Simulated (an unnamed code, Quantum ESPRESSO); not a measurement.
# 1T-CdBr2, layer by layer, part 6 of 7

What does each added layer of 1T-CdBr2 bring in screening, and what does it do to the gap?

Quantum ESPRESSO 7.5; plane-wave DFT, PBE, GBRV ultrasoft pseudopotentials; geometry by the unnamed code with PAW datasets.

So far. Step 13 (Potential by pp.x, 2 layers): The slope in the vacuum is 0.100 eV/Å for an applied 0.10 V/Å, as it should be. Step 14 (Bands along a path, 2 layers: no field): Along this path the valence top lies at Γ and the conduction bottom at Γ.

## (16) Geometry from the unnamed code, 3 layers

Level of this step: plane-wave DFT, PBE-D3(BJ), unnamed-code PAW (unnamed code).

System of this step: 1T-CdBr2, 3 layers, AA stacking. The cell holds 9 atoms: 6 Br and 3 Cd. Cell: a = 4.070 Å, b = 4.070 Å, c = 30.107 Å, α = 90.0°, β = 90.0°, γ = 120.0°. It derives from CdBr2. Vacuum lies along c.

Contents of input.yaml:

```yaml
crystal:
  lattice:
    - [4.07, 0.0, 0.0]
    - [-2.035, 3.5247233934, 0.0]
    - [0.0, 0.0, 30.1069181645]
  atoms:
    - { symbol: Br, position: [0.6666666667, 0.3333333333, 0.2823271367] }
    - { symbol: Cd, position: [0.0, 0.0, 0.3183483048] }
    - { symbol: Br, position: [0.3333333333, 0.6666666667, 0.3543694729] }
    - { symbol: Br, position: [0.6666666667, 0.3333333333, 0.4639788319] }
    - { symbol: Cd, position: [0.0, 0.0, 0.5] }
    - { symbol: Br, position: [0.3333333333, 0.6666666667, 0.5360211681] }
    - { symbol: Br, position: [0.6666666667, 0.3333333333, 0.6456305271] }
    - { symbol: Cd, position: [0.0, 0.0, 0.6816516952] }
    - { symbol: Br, position: [0.3333333333, 0.6666666667, 0.7176728633] }
kpoints:
  mp_grid: { grid: [6, 6, 1] }
hamiltonian:
  xc: pbe
  dispersion: d3bj
scf:
  occupations: { method: fermi_dirac, width: 0.05 }
  convergence: { dr2_threshold: 1.0e-08 }
efield:
  axis: 3
  dipole_correction: true
  ramp_position: 0.97
  ramp_width: 0.04
relax:
  f_tol: 0.01
  cell: { fix: [c, alpha, beta] }
output:
  write_potential: true
  write_density: true
  volumetric_format: npy
```

Run with:

```sh
> dft run input.yaml --threads 4 --pin off --max-ram 8192MiB --backend cpu --events-out ev --progress --plain --runs-dir out
```

Numbers of over 12 decimals in the logs are rounded to 6 here.

Log:

```text
[...]
Crystal: 9 atoms, lattice volume = 431.903 Å³
Basis set: ecut = 420 eV, 8405 PW (Γ), exchange–correlation on 60×60×432 points (8 copies of the dense FFT grid, shifted against one another)
Bands: 62, of which v1, the nominal top of the filled ones, is band 51 counted from 1 (50 counted from 0)
Symmetry: 6 space group operations
k-points: 7 of 36 (time reversal used)
[...]
SCF iter   1: F=—  HF=-41468.478269 eV  |F-HF|=—  |Δ(HF+E_count)|=         —  Δρ=6.86e-4  dr2=2.35e-3  ethr=1.77e-3  p=-0.000 e·Å  D=-1.51e-5 V/Å  ΔV_dip=0.00 eV  dr2_dipole=8.06e-10  V_vac-E_F(+/−)=5.18/5.17 eV  ⟨swp⟩=12.4  Hψ=2336  notcnv=0  defer=6
[...]
SCF iter   7: F=-41468.485824 eV  HF=-41468.485824 eV  |F-HF|=2.91e-10  |Δ(HF+E_count)|=   7.25e-8  Δρ=6.50e-7  dr2=3.53e-9  ethr=9.80e-12  p=0.000 e·Å  D=1.22e-6 V/Å  ΔV_dip=-0.00 eV  dr2_dipole=3.92e-11  V_vac-E_F(+/−)=5.10/5.10 eV  ⟨swp⟩=8.0  Hψ=3306  notcnv=0
SCF 1 converged in 7 iterations: F = -41468.485824 eV  dr2 = 3.53e-9
[...]
relax step   1: F+E_penalty+E_count = -41468.48582445 eV  Δ(F+E_penalty+E_count) = +0.000e0 eV  max|allowed force component| = 3.243e0 eV/Å  Δτ_max = 0.0000 Å  P = +8.576 GPa  Ω = 431.903 Å³  fix = [c, alpha, beta]  reactions: c +7.504 GPa  (7 SCF iters, accepted)
Crystal: 9 atoms, lattice volume = 449.797 Å³
Basis set: ecut = 420 eV, 8663 PW (Γ), exchange–correlation on 60×60×432 points (8 copies of the dense FFT grid, shifted against one another)
[...]
SCF iter   8: F=-41471.597542 eV  HF=-41471.597542 eV  |F-HF|=1.70e-9  |Δ(HF+E_count)|=   1.85e-8  Δρ=8.30e-7  dr2=3.11e-9  ethr=9.80e-12  p=0.000 e·Å  D=8.14e-9 V/Å  ΔV_dip=-0.00 eV  dr2_dipole=1.06e-13  V_vac-E_F(+/−)=5.51/5.51 eV  ⟨swp⟩=9.7  Hψ=2905  notcnv=0
SCF 2 converged in 8 iterations: F = -41471.597542 eV  dr2 = 3.11e-9
relax step   2: F+E_penalty+E_count = -41471.59754233 eV  Δ(F+E_penalty+E_count) = -3.112e0 eV  max|allowed force component| = 1.295e0 eV/Å  Δτ_max = 0.1949 Å  P = +2.569 GPa  Ω = 449.797 Å³  energy of the carried Pulay correction = -2.036e-3 eV  fix = [c, alpha, beta]  reactions: c +3.580 GPa  (8 SCF iters, accepted)
Crystal: 9 atoms, lattice volume = 441.756 Å³
Basis set: ecut = 420 eV, 8585 PW (Γ), exchange–correlation on 60×60×432 points (8 copies of the dense FFT grid, shifted against one another)
[...]
SCF iter   8: F=-41472.266681 eV  HF=-41472.266681 eV  |F-HF|=2.54e-9  |Δ(HF+E_count)|=   1.80e-8  Δρ=8.93e-7  dr2=3.80e-9  ethr=9.80e-12  p=0.000 e·Å  D=7.79e-8 V/Å  ΔV_dip=-0.00 eV  dr2_dipole=1.60e-13  V_vac-E_F(+/−)=5.61/5.61 eV  ⟨swp⟩=9.6  Hψ=2955  notcnv=0
SCF 3 converged in 8 iterations: F = -41472.266681 eV  dr2 = 3.80e-9
relax step   3: F+E_penalty+E_count = -41472.26668056 eV  Δ(F+E_penalty+E_count) = -6.691e-1 eV  max|allowed force component| = 4.558e-1 eV/Å  Δτ_max = 0.1945 Å  P = +0.875 GPa  Ω = 441.756 Å³  energy of the carried Pulay correction = -1.138e-3 eV  fix = [c, alpha, beta]  reactions: c +1.951 GPa  (8 SCF iters, accepted)
[... from here on, the SCF cycles and remarks between the steps are left out ...]
relax step   4: F+E_penalty+E_count = -41472.39215090 eV  Δ(F+E_penalty+E_count) = -1.255e-1 eV  max|allowed force component| = 1.469e-1 eV/Å  Δτ_max = 0.1945 Å  P = +0.305 GPa  Ω = 436.875 Å³  energy of the carried Pulay correction = -5.798e-4 eV  fix = [c, alpha, beta]  reactions: c +1.168 GPa  (8 SCF iters, accepted)
relax step   5: F+E_penalty+E_count = -41472.47082063 eV  Δ(F+E_penalty+E_count) = -7.867e-2 eV  max|allowed force component| = 7.319e-2 eV/Å  Δτ_max = 0.1945 Å  P = +0.096 GPa  Ω = 431.588 Å³  energy of the carried Pulay correction = +3.707e-5 eV  fix = [c, alpha, beta]  reactions: c +0.733 GPa  (8 SCF iters, accepted)
relax step   6: F+E_penalty+E_count = -41472.52639300 eV  Δ(F+E_penalty+E_count) = -5.557e-2 eV  max|allowed force component| = 6.412e-2 eV/Å  Δτ_max = 0.1956 Å  P = +0.060 GPa  Ω = 424.118 Å³  energy of the carried Pulay correction = +9.304e-4 eV  fix = [c, alpha, beta]  reactions: c +0.423 GPa  (8 SCF iters, accepted)
relax step   7: F+E_penalty+E_count = -41472.55689116 eV  Δ(F+E_penalty+E_count) = -3.050e-2 eV  max|allowed force component| = 3.065e-2 eV/Å  Δτ_max = 0.1965 Å  P = +0.065 GPa  Ω = 418.887 Å³  energy of the carried Pulay correction = +1.572e-3 eV  fix = [c, alpha, beta]  reactions: c +0.206 GPa  (8 SCF iters, accepted)
relax step   8: F+E_penalty+E_count = -41472.56333157 eV  Δ(F+E_penalty+E_count) = -6.440e-3 eV  max|allowed force component| = 7.163e-3 eV/Å  Δτ_max = 0.1253 Å  P = +0.043 GPa  Ω = 416.007 Å³  energy of the carried Pulay correction = +1.931e-3 eV  fix = [c, alpha, beta]  reactions: c +0.045 GPa  (8 SCF iters, accepted)
relax step   9: F+E_penalty+E_count = -41472.56365960 eV  Δ(F+E_penalty+E_count) = -3.280e-4 eV  max|allowed force component| = 1.037e-2 eV/Å  Δτ_max = 0.0333 Å  P = +0.014 GPa  Ω = 416.718 Å³  energy of the carried Pulay correction = +1.842e-3 eV  fix = [c, alpha, beta]  reactions: c +0.025 GPa  (6 SCF iters, accepted)
relax step  10: F+E_penalty+E_count = -41472.56370997 eV  Δ(F+E_penalty+E_count) = -5.037e-5 eV  max|allowed force component| = 9.508e-3 eV/Å  Δτ_max = 0.0157 Å  P = -0.023 GPa  Ω = 416.273 Å³  energy of the carried Pulay correction = +1.897e-3 eV  fix = [c, alpha, beta]  reactions: c -0.042 GPa  (6 SCF iters, accepted)
Basis set: ecut = 420 eV, 8225 PW (Γ), exchange–correlation on 54×54×432 points (8 copies of the dense FFT grid, shifted against one another)
[...]
SCF iter   4: F=-41472.561913 eV  HF=-41472.561913 eV  |F-HF|=3.06e-10  |Δ(HF+E_count)|=   8.61e-8  Δρ=6.50e-7  dr2=6.30e-10  ethr=9.80e-12  p=0.000 e·Å  D=2.69e-7 V/Å  ΔV_dip=-0.00 eV  dr2_dipole=4.95e-13  V_vac-E_F(+/−)=5.64/5.64 eV  ⟨swp⟩=28.4  Hψ=3436  notcnv=0
SCF 11 converged in 4 iterations: F = -41472.561913 eV  dr2 = 6.30e-10
relax step  11: F+E_penalty+E_count = -41472.56191301 eV  Δ(F+E_penalty+E_count) = +1.797e-3 eV  max|allowed force component| = 9.455e-3 eV/Å  Δτ_max = 0.0000 Å  P = -0.025 GPa  Ω = 416.273 Å³  fix = [c, alpha, beta]  reactions: c -0.044 GPa  stress off target by 1.50e-2 GPa on what of the cell is left free  SCF on the basis re-selected at this cell (its energy is not comparable with the rows above)  (4 SCF iters)
[...]
SCF converged after 4 iterations
Free energy (F): -41472.561913 eV
[...]
Internal energy: -41472.561913 eV  (E = F + TS)
E sigma→0 (E₀):  -41472.561913 eV
Fermi energy:    1.458200 eV
Dipole field:    D = -0.000000 V/Å  (p = -0.000001 e·Å, saw-weighted, corrected)
Work function:   Φ+ = 5.6395 eV   Φ− = 5.6394 eV
[...]
--- Forces (eV/Å), atoms counted from 1 ---
  atom   1  Br     0.00000000    -0.00000000     0.00803534
  atom   2  Cd     0.00000000     0.00000000     0.00219428
  atom   3  Br     0.00000000     0.00000000    -0.00945547
  atom   4  Br     0.00000000    -0.00000000     0.00933904
  atom   5  Cd     0.00000000    -0.00000000    -0.00000111
  atom   6  Br     0.00000000     0.00000000    -0.00933496
  atom   7  Br     0.00000000    -0.00000000     0.00944982
  atom   8  Cd     0.00000000    -0.00000000    -0.00219345
  atom   9  Br    -0.00000000     0.00000000    -0.00803330
  max |Σ_I F_I| component: 1.98e-7 eV/Å
--- Stress (GPa, compression-positive) ---
       -0.015037       0.000000       0.000000
        0.000000      -0.015037      -0.000000
        0.000000      -0.000000      -0.043656
  P = ⅓ Tr σ = -0.0246 GPa (-0.246 kbar)
--- Band table (eV; the first three rows and the last of 7) ---
  k-point 0: bands = [... 47 lower, -0.1261, -0.1261, -0.0929, -0.0929, 2.8720, 3.2657, 3.7321, 5.2620, ... 7 higher]
  k-point 1: bands = [... 47 lower, -0.2511, -0.2329, -0.1553, -0.1043, 3.6884, 3.8520, 4.0495, 6.0573, ... 7 higher]
  k-point 2: bands = [... 47 lower, -0.3296, -0.2703, -0.2268, -0.1503, 3.7531, 3.9567, 4.1556, 5.9079, ... 7 higher]
  k-point 6: bands = [... 47 lower, -0.5524, -0.5524, -0.3165, -0.3165, 4.0393, 4.2398, 4.4377, 6.9870, ... 7 higher]
--- Relaxed structure (10 steps of the walk, 10 accepted, 1 SCFs on fresh bases) ---
[...]
cell:  # Å, volume = 416.2735 Å³
    - [3.995682, 0, 0]
    - [-1.997841, 3.460362, 0]
    - [0, 0, 30.1069181645]
  atoms:
    - { symbol: Br, position: [0.666667, 0.333333, 0.237879] }
    - { symbol: Cd, position: [-3.79909960291924e-17, 0, 0.290593] }
    - { symbol: Br, position: [0.333333, 0.666667, 0.343094] }
    - { symbol: Br, position: [0.666667, 0.333333, 0.447523] }
    - { symbol: Cd, position: [0, 0, 0.500000] }
    - { symbol: Br, position: [0.333333, 0.666667, 0.552477] }
    - { symbol: Br, position: [0.666667, 0.333333, 0.656906] }
    - { symbol: Cd, position: [3.7991126776838724e-17, 0, 0.709407] }
    - { symbol: Br, position: [0.333333, 0.666667, 0.762121] }
```

Elapsed: 45 s, on 4 threads of Arm Neoverse V1, shared host; peak memory 0.96 GiB; 2.9 min of CPU time.

The steps of the relaxation:

| step | energy less that of the first step (eV) | largest force component (eV/Å) | pressure (GPa) | volume (Å³) |
| --- | --- | --- | --- | --- |
| 1 | 0.0000 | 3.2434 | 8.58 | 431.90 |
| 2 | -3.1117 | 1.2946 | 2.57 | 449.80 |
| 3 | -3.7809 | 0.4558 | 0.87 | 441.76 |
| 4 | -3.9063 | 0.1469 | 0.31 | 436.88 |
| 5 | -3.9850 | 0.0732 | 0.10 | 431.59 |
| 6 | -4.0406 | 0.0641 | 0.06 | 424.12 |
| 7 | -4.0711 | 0.0306 | 0.07 | 418.89 |
| 8 | -4.0775 | 0.0072 | 0.04 | 416.01 |
| 9 | -4.0778 | 0.0104 | 0.01 | 416.72 |
| 10 | -4.0779 | 0.0095 | -0.02 | 416.27 |
| 11* | -4.0761 | 0.0095 | -0.02 | 416.27 |

Relaxation steps marked * repeat the geometry before them on a plane-wave basis chosen anew for their cell, so energy and pressure can jump there.

| cell as run | before | after | change |
| --- | --- | --- | --- |
| a (Å) | 4.070 | 3.996 | -1.8 % |
| b (Å) | 4.070 | 3.996 | -1.8 % |

The atoms that moved most (Å, along periodic axes as changes of fractional coordinates times the final cell, across vacuum about the mean position):

| atom | dx | dy | dz | length |
| --- | --- | --- | --- | --- |
| Br9 | 0.000 | 0.000 | 1.338 | 1.338 |
| Br1 | 0.000 | 0.000 | -1.338 | 1.338 |
| Cd8 | 0.000 | 0.000 | 0.836 | 0.836 |
| Cd2 | 0.000 | 0.000 | -0.836 | 0.836 |
| Br4 | 0.000 | 0.000 | -0.495 | 0.495 |
| Br6 | 0.000 | 0.000 | 0.495 | 0.495 |
| Br7 | 0.000 | 0.000 | 0.339 | 0.339 |
| Br3 | 0.000 | 0.000 | -0.339 | 0.339 |

Numbers from this step:

| Quantity | Value |
| --- | --- |
| free energy | -41472.5619 eV |
| Fermi energy | 1.458 eV |
| gap by band count | 2.965 eV |
| dipole along the normal | -8.91e-7 e·Å |
| vacuum level at the upper face over a Fermi level inside the gap | 5.639 eV |
| vacuum level at the lower face over a Fermi level inside the gap | 5.639 eV |

## (17) Self-consistent run, 3 layers: no field

Level of this step: plane-wave DFT, PBE, GBRV ultrasoft pseudopotentials (Quantum ESPRESSO 7.5).

Contents of n3.f0.in:

```
&control
  prefix = 'n3.f0'
  outdir = './out'
  pseudo_dir = './pseudo'
  calculation = 'scf'
  tprnfor = .true.
  tefield = .true.
  dipfield = .true.
/
&system
  ibrav = 0
  nat = 9
  ntyp = 2
  ecutwfc = 40
  ecutrho = 200
  occupations = 'smearing'
  smearing = 'fd'
  degauss = 0.004
  edir = 3
  emaxpos = 0.97
  eopreg = 0.04
  eamp = 0.0
  nbnd = 43
/
&electrons
  conv_thr = 1e-09
  mixing_beta = 0.4
  electron_maxstep = 120
  mixing_mode = 'plain'
/
ATOMIC_SPECIES
  Br  79.9040  br_pbe_v1.4.uspp.F.UPF
  Cd  112.4140  cd_pbe_v1.uspp.F.UPF
CELL_PARAMETERS angstrom
  3.99568190924067 -0.00000000000000 -0.00000000000000
  -1.99784095462034 3.46036203884433 -0.00000000000000
  -0.00000000000000 -0.00000000000000 30.10691816450000
ATOMIC_POSITIONS crystal
  Br  0.666666666667 0.333333333333 0.237878818412
  Cd  -0.000000000000 0.000000000000 0.290592756726
  Br  0.333333333333 0.666666666667 0.343094050512
  Br  0.666666666667 0.333333333333 0.447522653682
  Cd  -0.000000000000 0.000000000000 0.499999901901
  Br  0.333333333333 0.666666666667 0.552477145206
  Br  0.666666666667 0.333333333333 0.656906066452
  Cd  0.000000000000 -0.000000000000 0.709407338796
  Br  0.333333333333 0.666666666667 0.762121268315
K_POINTS automatic
  6 6 1 0 0 0
```

Run with:

```sh
> OMP_NUM_THREADS=1 mpirun -n 4 pw.x -nk 2 -in n3.f0.in > n3.f0.out
```

Log:

```text
[banner, memory and clock lines left out]
Program PWSCF v.7.5 starts
[...]
number of electrons       =        78.00
     number of Kohn-Sham states=           43
     kinetic-energy cutoff     =      40.0000  Ry
     charge density cutoff     =     200.0000  Ry
[...]
number of k points=    20  Fermi-Dirac smearing, width (Ry)=  0.0040
[...]
Dense  grid:   133745 G-vectors     FFT dimensions: (  36,  36, 270)
[...]
negative rho (up, down):  7.205E-02 0.000E+00
[...]
Starting wfcs are   51 randomized atomic wfcs
[...]
negative rho (up, down):  7.140E-02 0.000E+00
[...]
estimated scf accuracy    <       0.09385993 Ry
[...]
negative rho (up, down):  7.169E-02 0.000E+00
[...]
estimated scf accuracy    <       0.01563655 Ry
[...]
negative rho (up, down):  7.199E-02 0.000E+00
[...]
estimated scf accuracy    <       0.00380059 Ry
[...]
negative rho (up, down):  7.211E-02 0.000E+00
[...]
estimated scf accuracy    <       0.00042995 Ry
[...]
negative rho (up, down):  7.216E-02 0.000E+00
[...]
estimated scf accuracy    <       0.00005653 Ry
[...]
negative rho (up, down):  7.222E-02 0.000E+00
[...]
estimated scf accuracy    <       0.00000769 Ry
[...]
negative rho (up, down):  7.224E-02 0.000E+00
[...]
estimated scf accuracy    <       0.00000062 Ry
[...]
negative rho (up, down):  7.225E-02 0.000E+00
[...]
estimated scf accuracy    <       0.00000003 Ry
[...]
negative rho (up, down):  7.225E-02 0.000E+00
[...]
estimated scf accuracy    <          7.6E-09 Ry
[...]
negative rho (up, down):  7.225E-02 0.000E+00
[...]
Total length         54.6181 bohr
[...]
estimated scf accuracy    <          2.2E-09 Ry
[...]
negative rho (up, down):  7.226E-02 0.000E+00
[...]
Computed dipole along edir(3) :
        Dipole               -0.0001 Ry au,         -0.0002 Debye
        Dipole field         -0.0000 Ry au,
        Potential amp.        0.0000 Ry
        Total length         54.6181 bohr
[...]
the Fermi energy is     0.9029 ev
!    total energy              =    -625.82564928 Ry
     estimated scf accuracy    <          2.9E-10 Ry
     smearing contrib. (-TS)   =      -0.00000000 Ry
     internal energy E=F+TS    =    -625.82564928 Ry
[...]
one-electron contribution =   -2407.97683268 Ry
     hartree contribution      =    1242.69461625 Ry
     xc contribution           =    -275.10077255 Ry
     ewald contribution        =     814.55733970 Ry
     electric field correction =       0.00000000 Ry
     convergence has been achieved in  11 iterations
     negative rho (up, down):  7.226E-02 0.000E+00
[...]
Total force =     0.005939     Total SCF correction =     0.000049
[...]
```

Numbers from this step:

- free energy: -8514.7917 eV
- Fermi energy: 0.9029 eV
- dipole along the normal: -4.16e-5 e·Å
- valence top, on the run's zero: -0.5525 eV
- conduction bottom, on the run's zero: 2.393 eV
- gap by band count: 2.945 eV

## (18) Potential by pp.x, 3 layers

Contents of n3.f0.pot.in:

```
&inputpp
  prefix = 'n3.f0'
  outdir = './out'
  filplot = 'n3.f0.pot.dat'
  plot_num = 11
/
```

Run with:

```sh
> OMP_NUM_THREADS=1 mpirun -n 4 pp.x -in n3.f0.pot.in > n3.f0.pot.out
```

This step gave:

* slope of the potential above: 1.11e-7 eV/Å
* upper vacuum line continued to the top atoms, over the valence top: 7.182 eV
* slope of the potential below: -2.04e-5 eV/Å
* lower vacuum line continued to the bottom atoms, over the valence top: 7.182 eV
* vacuum level at the upper face over the valence top of the mesh: 7.182 eV
* vacuum level at the lower face over the valence top of the mesh: 7.182 eV

## (19) Ground state, 3 layers: field 0.1 V/Å

n3.f1.in is the input of step 17 with these lines changed:

```diff
@@ -1,3 +1,3 @@
 &control
-  prefix = 'n3.f0'
+  prefix = 'n3.f1'
   outdir = './out'
@@ -21,3 +21,3 @@
   eopreg = 0.04
-  eamp = 0.0
+  eamp = 0.00194469
   nbnd = 43
@@ -29,2 +29,3 @@
   mixing_mode = 'plain'
+  startingpot = 'file'
 /
```

Run with:

```sh
> cp -r out/n3.f0.save out/n3.f1.save
> OMP_NUM_THREADS=1 mpirun -n 4 pw.x -nk 2 -in n3.f1.in > n3.f1.out
```

Log:

```text
[banner, memory and clock lines left out]
Program PWSCF v.7.5 starts
[...]
number of electrons       =        78.00
     number of Kohn-Sham states=           43
     kinetic-energy cutoff     =      40.0000  Ry
     charge density cutoff     =     200.0000  Ry
[...]
number of k points=    20  Fermi-Dirac smearing, width (Ry)=  0.0040
[...]
Dense  grid:   133745 G-vectors     FFT dimensions: (  36,  36, 270)
[...]
The initial density is read from file :
[...]
negative rho (up, down):  7.226E-02 0.000E+00
[...]
Starting wfcs are   51 randomized atomic wfcs
[...]
negative rho (up, down):  7.221E-02 0.000E+00
[...]
estimated scf accuracy    <       0.00793035 Ry
[...]
negative rho (up, down):  7.219E-02 0.000E+00
[...]
estimated scf accuracy    <       0.00924046 Ry
[...]
negative rho (up, down):  7.217E-02 0.000E+00
[...]
estimated scf accuracy    <       0.00001419 Ry
[...]
negative rho (up, down):  7.220E-02 0.000E+00
[...]
estimated scf accuracy    <       0.00000362 Ry
[...]
negative rho (up, down):  7.222E-02 0.000E+00
[...]
estimated scf accuracy    <       0.00000062 Ry
[...]
negative rho (up, down):  7.224E-02 0.000E+00
[...]
estimated scf accuracy    <       0.00000007 Ry
[...]
negative rho (up, down):  7.225E-02 0.000E+00
[...]
estimated scf accuracy    <       0.00000001 Ry
[...]
negative rho (up, down):  7.225E-02 0.000E+00
[...]
estimated scf accuracy    <          1.9E-09 Ry
[...]
negative rho (up, down):  7.226E-02 0.000E+00
[...]
Computed dipole along edir(3) :
        Dipole                0.2002 Ry au,          0.5088 Debye
        Dipole field          0.0009 Ry au,
        E field amplitude [Ha a.u.]:  1.9447E-03
        Potential amp.        0.1146 Ry
        Total length         54.6181 bohr
[...]
the Fermi energy is     0.8473 ev
!    total energy              =    -625.82603849 Ry
     estimated scf accuracy    <          4.7E-10 Ry
     smearing contrib. (-TS)   =      -0.00000000 Ry
     internal energy E=F+TS    =    -625.82603849 Ry
[...]
one-electron contribution =   -2407.97626798 Ry
     hartree contribution      =    1242.69417402 Ry
     xc contribution           =    -275.10068490 Ry
     ewald contribution        =     814.55733970 Ry
     electric field correction =      -0.00059934 Ry
     convergence has been achieved in   9 iterations
     negative rho (up, down):  7.226E-02 0.000E+00
[...]
Total force =     0.006963     Total SCF correction =     0.000086
[...]
```

Read from the output:

```
free energy                          : -8514.7970 eV
Fermi energy                         : 0.8473 eV
dipole along the normal              : 0.1059 e·Å
valence top, on the run's zero       : -0.3936 eV
conduction bottom, on the run's zero : 2.370 eV
gap by band count                    : 2.763 eV
```

## (20) Electrostatic potential, 3 layers

Contents of n3.f1.pot.in:

```
&inputpp
  prefix = 'n3.f1'
  outdir = './out'
  filplot = 'n3.f1.pot.dat'
  plot_num = 11
/
```

Run with:

```sh
> OMP_NUM_THREADS=1 mpirun -n 4 pp.x -in n3.f1.pot.in > n3.f1.pot.out
```

Numbers from this step:

- slope of the potential above: 0.09999 eV/Å
- upper vacuum line continued to the top atoms, over the valence top: 7.136 eV
- slope of the potential below: 0.09998 eV/Å
- lower vacuum line continued to the bottom atoms, over the valence top: 6.944 eV

The slope in the vacuum is 0.100 eV/Å for an applied 0.10 V/Å, as it should be.

(Part 6 of 7 ends here.)

[Logs are printed without paths, hosts, clocks, repeated set-up lines and the standing remarks that a program may print on its own settings, such as how far it seeks lower states.]

[Hosts, paths, dates, database ids (printed as entryN), source tags and the programs' standing remarks are cut or masked in the printed files.]

[Maps of the electrostatic potential energy from the unnamed code leave out the sawtooth potential of an applied field or a dipole correction, so their vacuum need not be flat; planar profiles and work functions include it.]
